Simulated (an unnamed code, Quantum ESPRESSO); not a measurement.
# W2COS MXene, 1 layer in a field-effect set-up, part 3 of 9

Wanted: induced charge and band edges of W2COS MXene, 1 layer beside a charged plate.

Quantum ESPRESSO 7.5; plane-wave DFT, PBE, GBRV ultrasoft pseudopotentials; geometry by the unnamed code with PAW datasets.

So far. Step 3 (Self-consistent run: neutral sheet, no gate): The run needed 22 iterations to bring the estimated error under 1e-07 Ry.

## (6) Band structure: neutral sheet, no gate

A bands run reads the converged density and follows the path given under K_POINTS.

g0.bands.in reads:

```
&control
  prefix = 'g0.bands'
  outdir = './out'
  pseudo_dir = './pseudo'
  calculation = 'bands'
  tefield = .true.
  dipfield = .true.
/
&system
  ibrav = 0
  nat = 5
  ntyp = 4
  ecutwfc = 40
  ecutrho = 200
  occupations = 'smearing'
  smearing = 'fd'
  degauss = 0.004
  edir = 3
  emaxpos = 0.20032
  eopreg = 0.01
  eamp = 0.0
  nbnd = 28
/
&electrons
  conv_thr = 1e-07
  mixing_beta = 0.4
  electron_maxstep = 120
  mixing_mode = 'local-TF'
/
ATOMIC_SPECIES
  S   32.0600  s_pbe_v1.4.uspp.F.UPF
  W   183.8400  w_pbe_v1.2.uspp.F.UPF
  C   12.0110  c_pbe_v1.2.uspp.F.UPF
  O   15.9990  o_pbe_v1.2.uspp.F.UPF
CELL_PARAMETERS angstrom
  3.18072057609168 -0.00000000000000 0.00000000000000
  -1.59036028804584 2.75458482123527 0.00000000000000
  0.00000000000000 0.00000000000000 27.31723824040000
ATOMIC_POSITIONS crystal
  S   0.333333333333 0.666666666667 0.410308634172
  W   0.666666666667 0.333333333333 0.470740074614
  C   0.000000000000 0.000000000000 0.511661961076
  W   0.333333333333 0.666666666667 0.550775522765
  O   0.666666666667 0.333333333333 0.591263659373
K_POINTS crystal_b
4
  0.0000000000 0.0000000000 0.0000000000 14
  0.5000000000 0.0000000000 0.0000000000 14
  0.3333333333 0.3333333333 0.0000000000 14
  0.0000000000 0.0000000000 0.0000000000 1
```

Launch:

```console
> cp -r out/g0.save out/g0.bands.save
> cp out/g0.xml out/g0.bands.xml
> OMP_NUM_THREADS=1 mpirun -n 4 pw.x -nk 4 -in g0.bands.in > g0.bands.out
```

The program printed:

```text
[banner, memory and clock lines left out]
Program PWSCF v.7.5 starts

          URL

     Presently no symmetry can be used with electric field

     Atomic positions and unit cell read from directory:
     ./out/g0.bands.save/

     G-vector sticks info

     bravais-lattice index     =            0
     lattice parameter (alat)  =       6.0107  a.u.
     unit-cell volume          =    1615.1582 (a.u.)^3
     number of atoms/cell      =            5
     number of atomic types    =            4
     number of electrons       =        44.00
     number of Kohn-Sham states=           28
     kinetic-energy cutoff     =      40.0000  Ry
     charge density cutoff     =     200.0000  Ry
     Exchange-correlation= SLA  PW   PBE  PBE
                           (   1   4   3   4   0   0   0)

     celldm(1)=   6.010691  celldm(2)=   0.000000  celldm(3)=   0.000000
     celldm(4)=   0.000000  celldm(5)=   0.000000  celldm(6)=   0.000000

     crystal axes: (cart. coord. in units of alat)
               a(1) = (   1.000000  -0.000000   0.000000 )
               a(2) = (  -0.500000   0.866025   0.000000 )
               a(3) = (   0.000000   0.000000   8.588380 )

     reciprocal axes: (cart. coord. in units 2 pi/alat)
               b(1) = (  1.000000  0.577350 -0.000000 )
               b(2) = (  0.000000  1.154701 -0.000000 )
               b(3) = ( -0.000000 -0.000000  0.116436 )

     PseudoPot. # 1 for S  read from file:
     ./pseudo/s_pbe_v1.4.uspp.F.UPF
     Pseudo is Ultrasoft + core correction, Zval =  6.0
     Generated by new atomic code, or converted to UPF format
     Using radial grid of  907 points,  6 beta functions with:
                l(1) =   0
                l(2) =   0
                l(3) =   1
                l(4) =   1
                l(5) =   2
                l(6) =   2
     Q(r) pseudized with  8 coefficients,  rinner =    1.300   1.300   1.300
                                                       1.300   1.300

     PseudoPot. # 2 for W  read from file:
     ./pseudo/w_pbe_v1.2.uspp.F.UPF
     Pseudo is Ultrasoft + core correction, Zval = 14.0
     Generated by new atomic code, or converted to UPF format
     Using radial grid of  923 points,  8 beta functions with:
                l(1) =   0
                l(2) =   0
                l(3) =   0
                l(4) =   1
                l(5) =   1
                l(6) =   2
                l(7) =   2
                l(8) =   3
     Q(r) pseudized with  6 coefficients,  rinner =    1.350   1.350   1.350
                                                       1.350   1.350   1.350
                                                       1.350

     PseudoPot. # 3 for C  read from file:
     ./pseudo/c_pbe_v1.2.uspp.F.UPF
     Pseudo is Ultrasoft + core correction, Zval =  4.0
     Generated by new atomic code, or converted to UPF format
     Using radial grid of  721 points,  4 beta functions with:
                l(1) =   0
                l(2) =   0
                l(3) =   1
                l(4) =   1
     Q(r) pseudized with  8 coefficients,  rinner =    1.100   1.100   1.100

     PseudoPot. # 4 for O  read from file:
     ./pseudo/o_pbe_v1.2.uspp.F.UPF
     Pseudo is Ultrasoft + core correction, Zval =  6.0
     Generated by new atomic code, or converted to UPF format
     Using radial grid of  737 points,  5 beta functions with:
                l(1) =   0
                l(2) =   0
                l(3) =   1
                l(4) =   1
                l(5) =   2
     Q(r) pseudized with  8 coefficients,  rinner =    0.900   0.900   0.900
                                                       0.900   0.900

     atomic species   valence    mass     pseudopotential
     S                 6.00    32.06000     S ( 1.00)
     W                14.00   183.84000     W ( 1.00)
     C                 4.00    12.01100     C ( 1.00)
     O                 6.00    15.99900     O ( 1.00)

     No symmetry found

   Cartesian axes

     site n.     atom                  positions (alat units)
         1        S      tau(   1) = (  -0.0000000   0.5773503   3.5238866  )
         2        W      tau(   2) = (   0.5000000   0.2886751   4.0428948  )
         3        C      tau(   3) = (   0.0000000   0.0000000   4.3943476  )
         4        W      tau(   4) = (  -0.0000000   0.5773503   4.7302697  )
         5        O      tau(   5) = (   0.5000000   0.2886751   5.0779972  )

     number of k points=    43  Fermi-Dirac smearing, width (Ry)=  0.0040
                       cart. coord. in units 2pi/alat
        k(    1) = (   0.0000000   0.0000000   0.0000000), wk =   0.0465116
        k(    2) = (   0.0357143   0.0206197   0.0000000), wk =   0.0465116
        k(    3) = (   0.0714286   0.0412393   0.0000000), wk =   0.0465116
        k(    4) = (   0.1071429   0.0618590   0.0000000), wk =   0.0465116
        k(    5) = (   0.1428571   0.0824786   0.0000000), wk =   0.0465116
        k(    6) = (   0.1785714   0.1030983   0.0000000), wk =   0.0465116
        k(    7) = (   0.2142857   0.1237179   0.0000000), wk =   0.0465116
        k(    8) = (   0.2500000   0.1443376   0.0000000), wk =   0.0465116
        k(    9) = (   0.2857143   0.1649572   0.0000000), wk =   0.0465116
        k(   10) = (   0.3214286   0.1855769   0.0000000), wk =   0.0465116
        k(   11) = (   0.3571429   0.2061965   0.0000000), wk =   0.0465116
        k(   12) = (   0.3928571   0.2268162   0.0000000), wk =   0.0465116
        k(   13) = (   0.4285714   0.2474358   0.0000000), wk =   0.0465116
        k(   14) = (   0.4642857   0.2680555   0.0000000), wk =   0.0465116
        k(   15) = (   0.5000000   0.2886751   0.0000000), wk =   0.0465116
        k(   16) = (   0.4880952   0.3092948   0.0000000), wk =   0.0465116
        k(   17) = (   0.4761905   0.3299144   0.0000000), wk =   0.0465116
        k(   18) = (   0.4642857   0.3505341   0.0000000), wk =   0.0465116
        k(   19) = (   0.4523810   0.3711537   0.0000000), wk =   0.0465116
        k(   20) = (   0.4404762   0.3917734   0.0000000), wk =   0.0465116
        k(   21) = (   0.4285714   0.4123930   0.0000000), wk =   0.0465116
        k(   22) = (   0.4166667   0.4330127   0.0000000), wk =   0.0465116
        k(   23) = (   0.4047619   0.4536324   0.0000000), wk =   0.0465116
        k(   24) = (   0.3928571   0.4742520   0.0000000), wk =   0.0465116
        k(   25) = (   0.3809524   0.4948717   0.0000000), wk =   0.0465116
        k(   26) = (   0.3690476   0.5154913   0.0000000), wk =   0.0465116
        k(   27) = (   0.3571429   0.5361110   0.0000000), wk =   0.0465116
        k(   28) = (   0.3452381   0.5567306   0.0000000), wk =   0.0465116
[...]
-18.8226 -13.2718 -12.4061  -8.6543  -6.6338  -6.0719  -5.6400  -5.4020
    -4.9136  -4.5271  -3.2803  -3.2188  -1.9397   0.3994   0.6397   1.6388
     1.8288   2.1442   3.1309   4.5390

          k = 0.4405 0.3918 0.0000 (  6940 PWs)   bands (ev):

   -75.6021 -75.1142 -40.0683 -39.9315 -39.8065 -39.4844 -39.3252 -39.2953
   -18.8157 -13.2308 -12.4253  -8.5679  -6.6820  -6.0157  -5.6826  -5.3873
    -4.8855  -4.5558  -3.4907  -3.2597  -1.8349   0.3268   0.5789   1.6310
     1.8816   2.2432   3.0773   4.6357

          k = 0.4286 0.4124 0.0000 (  6936 PWs)   bands (ev):

   -75.6018 -75.1140 -40.0609 -39.9290 -39.8212 -39.4809 -39.3345 -39.2947
   -18.8081 -13.1825 -12.4480  -8.4651  -6.7266  -5.9813  -5.7335  -5.3595
    -4.8537  -4.5707  -3.6990  -3.3220  -1.7269   0.2443   0.5035   1.6146
     1.9208   2.3655   3.0555   4.7390

          k = 0.4167 0.4330 0.0000 (  6936 PWs)   bands (ev):

   -75.6016 -75.1138 -40.0523 -39.9263 -39.8375 -39.4769 -39.3447 -39.2942
   -18.8001 -13.1282 -12.4740  -8.3477  -6.7705  -5.9778  -5.7851  -5.3160
    -4.8187  -4.5696  -3.8979  -3.4055  -1.6123   0.1521   0.4172   1.5946
     1.9513   2.4674   3.0961   4.8427

          k = 0.4048 0.4536 0.0000 (  6936 PWs)   bands (ev):

   -75.6013 -75.1136 -40.0427 -39.9236 -39.8548 -39.4728 -39.3551 -39.2940
   -18.7922 -13.0692 -12.5028  -8.2180  -6.8181  -6.0085  -5.8283  -5.2586
    -4.7788  -4.5552  -4.0802  -3.5079  -1.4893   0.0505   0.3240   1.5755
     1.9778   2.5138   3.2204   4.8969

          k = 0.3929 0.4743 0.0000 (  6958 PWs)   bands (ev):

   -75.6011 -75.1134 -40.0322 -39.9214 -39.8729 -39.4687 -39.3655 -39.2939
   -18.7847 -13.0072 -12.5338  -8.0788  -6.8745  -6.0625  -5.8632  -5.1924
    -4.7314  -4.5338  -4.2386  -3.6251  -1.3573  -0.0588   0.2271   1.5605
     2.0021   2.5134   3.4069   4.7791

          k = 0.3810 0.4949 0.0000 (  6966 PWs)   bands (ev):

   -75.6008 -75.1132 -40.0210 -39.9199 -39.8902 -39.4647 -39.3753 -39.2938
   -18.7780 -12.9443 -12.5667  -7.9339  -6.9448  -6.1215  -5.8940  -5.1250
    -4.6743  -4.5149  -4.3642  -3.7517  -1.2165  -0.1723   0.1288   1.5515
     2.0246   2.4916   3.6180   4.6689

          k = 0.3690 0.5155 0.0000 (  6972 PWs)   bands (ev):

   -75.6006 -75.1130 -40.0092 -39.9215 -39.9044 -39.4612 -39.3836 -39.2939
   -18.7724 -12.8829 -12.6004  -7.7874  -7.0318  -6.1728  -5.9212  -5.0640
    -4.6097  -4.5217  -4.4320  -3.8822  -1.0693  -0.2845   0.0314   1.5488
     2.0443   2.4638   3.8239   4.5729

          k = 0.3571 0.5361 0.0000 (  6968 PWs)   bands (ev):

   -75.6005 -75.1129 -39.9971 -39.9311 -39.9098 -39.4584 -39.3900 -39.2940
   -18.7682 -12.8266 -12.6339  -7.6449  -7.1335  -6.2103  -5.9426  -5.0169
    -4.5760  -4.5353  -4.4243  -4.0100  -0.9223  -0.3877  -0.0613   1.5506
     2.0604   2.4383   3.9980   4.4995

          k = 0.3452 0.5567 0.0000 (  6974 PWs)   bands (ev):

   -75.6004 -75.1128 -39.9864 -39.9433 -39.9105 -39.4567 -39.3940 -39.2941
   -18.7656 -12.7812 -12.6636  -7.5150  -7.2414  -6.2322  -5.9558  -4.9888
    -4.6006  -4.5063  -4.3702  -4.1264  -0.7955  -0.4671  -0.1397   1.5537
     2.0713   2.4202   4.1096   4.4608

          k = 0.3333 0.5774 0.0000 (  6984 PWs)   bands (ev):

   -75.6003 -75.1128 -39.9811 -39.9495 -39.9105 -39.4562 -39.3954 -39.2943
   -18.7647 -12.7614 -12.6775  -7.4376  -7.3126  -6.2390  -5.9601  -4.9802
    -4.6078  -4.5012  -4.3179  -4.1948  -0.7422  -0.4936  -0.1771   1.5551
     2.0752   2.4136   4.1421   4.4560

          k = 0.3095 0.5361 0.0000 (  6974 PWs)   bands (ev):

   -75.6005 -75.1129 -39.9947 -39.9324 -39.9104 -39.4574 -39.3909 -39.2938
   -18.7684 -12.8099 -12.6583  -7.5986  -7.1647  -6.2176  -5.9488  -5.0085
    -4.5947  -4.5144  -4.4286  -4.0172  -0.8416  -0.5399   0.0046   1.5500
     2.0594   2.4383   4.0835   4.3953

          k = 0.2857 0.4949 0.0000 (  6958 PWs)   bands (ev):

   -75.6010 -75.1134 -40.0092 -39.9181 -39.8985 -39.4582 -39.3799 -39.2925
   -18.7798 -12.8859 -12.6825  -7.7356  -7.0270  -6.1741  -5.9386  -5.0966
    -4.6509  -4.5220  -4.3858  -3.7851  -0.9773  -0.6522   0.3223   1.5487
     2.0245   2.4851   3.9172   4.2563

          k = 0.2619 0.4536 0.0000 (  6966 PWs)   bands (ev):

   -75.6020 -75.1142 -40.0147 -39.9201 -39.8702 -39.4564 -39.3655 -39.2903
   -18.7990 -12.9750 -12.7744  -7.7740  -6.9225  -6.1414  -5.9427  -5.2737
    -4.7336  -4.3921  -4.2680  -3.5681  -1.0940  -0.7897   0.6095   1.5638
     1.9943   2.4997   3.5669   4.2290

          k = 0.2381 0.4124 0.0000 (  6926 PWs)   bands (ev):

   -75.6034 -75.1154 -40.0096 -39.9232 -39.8403 -39.4503 -39.3487 -39.2870
   -18.8264 -13.1081 -12.8948  -7.7150  -6.8415  -6.1506  -5.9199  -5.5168
    -4.7502  -4.2606  -4.0645  -3.3796  -1.1776  -0.9723   0.8303   1.5843
     1.9661   2.4468   3.1338   4.2827

          k = 0.2143 0.3712 0.0000 (  6908 PWs)   bands (ev):

   -75.6053 -75.1169 -39.9959 -39.9251 -39.8112 -39.4394 -39.3310 -39.2834
   -18.8623 -13.3253 -12.9814  -7.5880  -6.8086  -6.1845  -5.9178  -5.6689
    -4.7492  -4.1380  -3.8060  -3.2183  -1.2651  -1.1516   0.9547   1.6060
     1.9169   2.3238   2.7066   4.3398

          k = 0.1905 0.3299 0.0000 (  6888 PWs)   bands (ev):

   -75.6074 -75.1187 -39.9797 -39.9203 -39.7833 -39.4231 -39.3132 -39.2799
   -18.9073 -13.5986 -13.0346  -7.4367  -6.8771  -6.2393  -6.0086  -5.5406
    -4.7382  -4.0335  -3.5280  -3.0719  -1.4732  -1.1875   0.9612   1.5752
     1.8846   2.1138   2.3906   4.2759

          k = 0.1667 0.2887 0.0000 (  6874 PWs)   bands (ev):

   -75.6098 -75.1207 -39.9730 -39.8990 -39.7574 -39.4013 -39.2966 -39.2764
   -18.9613 -13.8894 -13.0674  -7.3143  -7.0524  -6.3451  -5.9683  -5.2897
    -4.6840  -3.9564  -3.2757  -2.9122  -1.6899  -1.1715   0.8568   1.4375
     1.8147   1.9301   2.2440   3.9806

          k = 0.1429 0.2474 0.0000 (  6876 PWs)   bands (ev):

   -75.6123 -75.1228 -39.9772 -39.8622 -39.7341 -39.3750 -39.2838 -39.2715
   -19.0231 -14.1736 -13.0847  -7.3814  -7.1468  -6.4543  -5.8333  -5.0190
    -4.5100  -3.9176  -3.1106  -2.7066  -1.8605  -1.1315   0.6523   1.2396
     1.6916   1.8374   2.2204   3.5145

          k = 0.1190 0.2062 0.0000 (  6880 PWs)   bands (ev):

   -75.6147 -75.1249 -39.9859 -39.8185 -39.7141 -39.3462 -39.2782 -39.2622
   -19.0897 -14.4348 -13.0895  -7.6295  -7.1138  -6.5706  -5.6268  -4.8030
    -4.1667  -3.9328  -3.0183  -2.5080  -1.9461  -1.0655   0.3778   1.0835
     1.5256   1.7985   2.2520   2.9821

          k = 0.0952 0.1650 0.0000 (  6856 PWs)   bands (ev):

   -75.6170 -75.1268 -39.9957 -39.7737 -39.6975 -39.3187 -39.2749 -39.2517
   -19.1566 -14.6614 -13.0852  -7.8730  -7.0878  -6.6961  -5.3560  -4.6274
    -4.0393  -3.6977  -2.9504  -2.3979  -1.9131  -0.9848   0.0864   0.9839
     1.3165   1.8151   2.2840   2.4703

          k = 0.0714 0.1237 0.0000 (  6834 PWs)   bands (ev):

   -75.6189 -75.1284 -40.0049 -39.7324 -39.6849 -39.3003 -39.2663 -39.2433
   -19.2179 -14.8454 -13.0760  -8.0791  -7.0631  -6.8163  -5.0416  -4.4923
    -4.1683  -3.2374  -2.8634  -2.3986  -1.7711  -0.9352  -0.1897   0.9143
     1.1136   1.7982   2.0880   2.3249

          k = 0.0476 0.0825 0.0000 (  6828 PWs)   bands (ev):

   -75.6204 -75.1296 -40.0126 -39.6990 -39.6761 -39.2953 -39.2506 -39.2374
   -19.2674 -14.9808 -13.0659  -8.2343  -7.0347  -6.9140  -4.7254  -4.4262
    -4.2880  -2.8419  -2.7345  -2.4698  -1.5612  -0.9652  -0.4444   0.8596
     0.9442   1.5477   2.1227   2.3265

          k = 0.0238 0.0412 0.0000 (  6803 PWs)   bands (ev):

   -75.6213 -75.1304 -40.0173 -39.6768 -39.6710 -39.2952 -39.2374 -39.2340
   -19.2997 -15.0637 -13.0584  -8.3304  -7.0091  -6.9769  -4.5341  -4.3964
    -4.3162  -2.7194  -2.5358  -2.4852  -1.3098  -1.0585  -0.6906   0.8212
     0.8369   1.3380   2.2529   2.3182

          k = 0.0000 0.0000 0.0000 (  6799 PWs)   bands (ev):

   -75.6216 -75.1307 -40.0189 -39.6692 -39.6692 -39.2955 -39.2328 -39.2328
   -19.3109 -15.0916 -13.0556  -8.3630  -6.9985  -6.9985  -4.5410  -4.3139
    -4.3139  -2.7485  -2.4428  -2.4428  -1.1132  -1.1132  -0.8775   0.8053
     0.8053   1.2627   2.3131   2.3131

     XML data file, pseudopotentials, collected wavefunctions

[key lines of the parts left out:]
Dipole field         -0.0006 Ry au,
```

Numbers from this step:

* valence top, on the run's zero: 0.5502 eV
* conduction bottom, on the run's zero: -0.8775 eV

Band numbers count within the set of bands kept for display. Electronic bands along the path, in eV, zero at the Fermi level; # counts the bands kept:

| point | #8 | #9 | #10 | #11 | #12 | #13 | #14 | #15 |
| --- | --- | --- | --- | --- | --- | --- | --- | --- |
| Γ | -2.61 | -2.61 | -1.28 | -1.28 | -1.04 | 0.64 | 0.64 | 1.10 |
| halfway | -2.97 | -2.80 | -2.67 | -0.65 | 0.12 | 0.87 | 1.71 | 1.74 |
| M | -3.35 | -2.82 | -2.48 | 0.39 | 0.57 | 1.39 | 1.56 | 1.88 |
| halfway | -4.06 | -3.57 | -1.77 | -0.01 | 0.25 | 1.43 | 1.79 | 2.30 |
| K | -4.48 | -4.36 | -0.90 | -0.66 | -0.34 | 1.39 | 1.91 | 2.25 |
| halfway | -3.44 | -3.07 | -1.85 | -1.33 | 0.69 | 1.27 | 1.65 | 1.77 |
| Γ | -2.61 | -2.61 | -1.28 | -1.28 | -1.04 | 0.64 | 0.64 | 1.10 |

By band count these two levels touch or overlap: there is no gap, and they are no band edges.

(Continued in part 4 of 9.)

[Logs are printed without paths, hosts, clocks, repeated set-up lines and the standing remarks that a program may print on its own settings, such as how far it seeks lower states.]

[Hosts, paths, dates, database ids (printed as entryN), source tags and the programs' standing remarks are cut or masked in the printed files.]

[Maps of the electrostatic potential energy from the unnamed code leave out the sawtooth potential of an applied field or a dipole correction, so their vacuum need not be flat; planar profiles and work functions include it.]
